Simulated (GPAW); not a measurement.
Two runs on Mg3CdS4 (ordered alloy, started on the rocksalt lattice) (Pm-3m).

The structure was built from a prototype and need not be the compound's stable phase.

```cif
data_structure
_symmetry_space_group_name_H-M 'P 1'
_symmetry_Int_Tables_number 1
_cell_length_a 5.3061
_cell_length_b 5.3061
_cell_length_c 5.3061
_cell_angle_alpha 90.000
_cell_angle_beta 90.000
_cell_angle_gamma 90.000
_cell_volume 149.39
loop_
_atom_site_label
_atom_site_type_symbol
_atom_site_fract_x
_atom_site_fract_y
_atom_site_fract_z
_atom_site_occupancy
Mg1 Mg 0.50000 0.00000 0.00000 1
S2 S 0.00000 0.50000 0.50000 1
Mg3 Mg 0.00000 0.50000 0.00000 1
S4 S 0.50000 0.00000 0.50000 1
Mg5 Mg 0.00000 0.00000 0.50000 1
S6 S 0.50000 0.50000 0.00000 1
Cd7 Cd 0.50000 0.50000 0.50000 1
S8 S 0.00000 0.00000 0.00000 1
```

The structure was relaxed with PBE. The structure type comes from a generator and need not be one that this composition takes. The runs that relaxed it are not among those shown.

The first (GPAW, G0W0 on PBE, PAW, 2×2×2 mesh, 233 bands, screening to 78 eV, Godby-Needs plasmon pole) moved the gap on the mesh from 0.49 eV to 1.37 eV.

Question: What gap does the second give (GPAW, one-shot Hartree-Fock on PBE, PAW, 2×2×2 mesh, static)?

7.28 eV, that is +5.91 eV from the first. Without screening, exchange opens the gap far too much.

The 2×2×2 mesh is coarse for this cell, which bears on the long-range parts of exchange and screening.

Measured cost of this study's runs, whether or not they are used above (GPAW, Mg3CdS4, 8 atoms, cutoff 450 eV), all on 4 MPI ranks of Arm Neoverse V1, shared host:

| run | level | k-mesh | bands | screening cutoff | frequencies | wall time |
| --- | --- | --- | --- | --- | --- | --- |
| SCF | PBE | 4×4×4 | – | – | – | 59 s |
| states at fixed density | PBE | 2×2×2 | 512 | – | – | 48 s |
| G0W0 | PBE | 2×2×2 | 233 | 78 eV | plasmon pole | 33 s |
| hybrid levels | Hartree-Fock on PBE | 2×2×2 | – | – | – | 3.7 s |

Each time is that of one step. Some steps read the files of earlier runs, which need not all be listed here.

[Paths, hosts, dates, memory and timing lines, banners, echoed tables and standing remarks are left out of the program output.]

[Logs are printed without paths, hosts, clocks, repeated set-up lines and the standing remarks that a program may print on its own settings, such as how far it seeks lower states.]

[Runs of the session that timed out or met a known fault of the program may be left out.]

[Hosts, paths, dates, database ids (printed as entryN), source tags and the programs' standing remarks are cut or masked in the printed files.]
